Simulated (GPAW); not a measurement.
BeS (honeycomb monolayer), treated twice.

The cell holds 2 atoms: 1 Be and 1 S. Its edges and angles: a = 3.418 Å, b = 3.418 Å, c = 11.400 Å, α = 90.0°, β = 90.0°, γ = 120.0°. Vacuum lies along c.

```
Be S
1.0
     3.41791    0.00000    0.00000
    -1.70895    2.95999    0.00000
     0.00000    0.00000   11.40000
Be S
1 1
Direct
  0.33333 0.66667 0.49976
  0.66667 0.33333 0.50024
```

The structure was relaxed with LDA. The runs that relaxed it are not among those shown.

The first (GPAW, one-shot HSE06 on LDA, PAW, 12×12×1 mesh, static) moved the gap on the mesh from 4.29 eV to 5.64 eV.

Question: What gap does the second give (GPAW, G0W0 on LDA, PAW, 12×12×1 mesh, 121 bands, screening to 60 eV, full frequency, Hilbert transform)?

7.02 eV, that is +1.38 eV from the first. The hybrid holds a fixed share of exchange, while G0W0 computes the screening of this system.

These stock PAW sets were not made for GW.

In the G0W0 run levels were corrected at 3 k points alone, so a gap called «on the mesh» is the least over those, and an edge elsewhere would be missed.

Wall times in the study that this comes from, which may hold more runs than are used here (GPAW, BeS, 2 atoms, k-mesh 12×12×1, cutoff 600 eV), all on 4 MPI ranks of Arm Neoverse V1, shared host:

| run | level | bands | screening cutoff | frequencies | wall time |
| --- | --- | --- | --- | --- | --- |
| SCF | LDA | – | – | – | 6 s |
| states at fixed density | LDA | 271 | – | – | 4.3 min |
| G0W0 | LDA | 121 | 60 eV | full frequency | 3.7 min |
| hybrid levels | HSE06 on LDA | – | – | – | 5 s |

Each time is that of one step. Some steps read the files of earlier runs, which need not all be listed here.

[Paths, hosts, dates, memory and timing lines, banners, echoed tables and standing remarks are left out of the program output.]

[Logs are printed without paths, hosts, clocks, repeated set-up lines and the standing remarks that a program may print on its own settings, such as how far it seeks lower states.]

[Runs of the session that timed out or met a known fault of the program may be left out.]

[Hosts, paths, dates, database ids (printed as entryN), source tags and the programs' standing remarks are cut or masked in the printed files.]
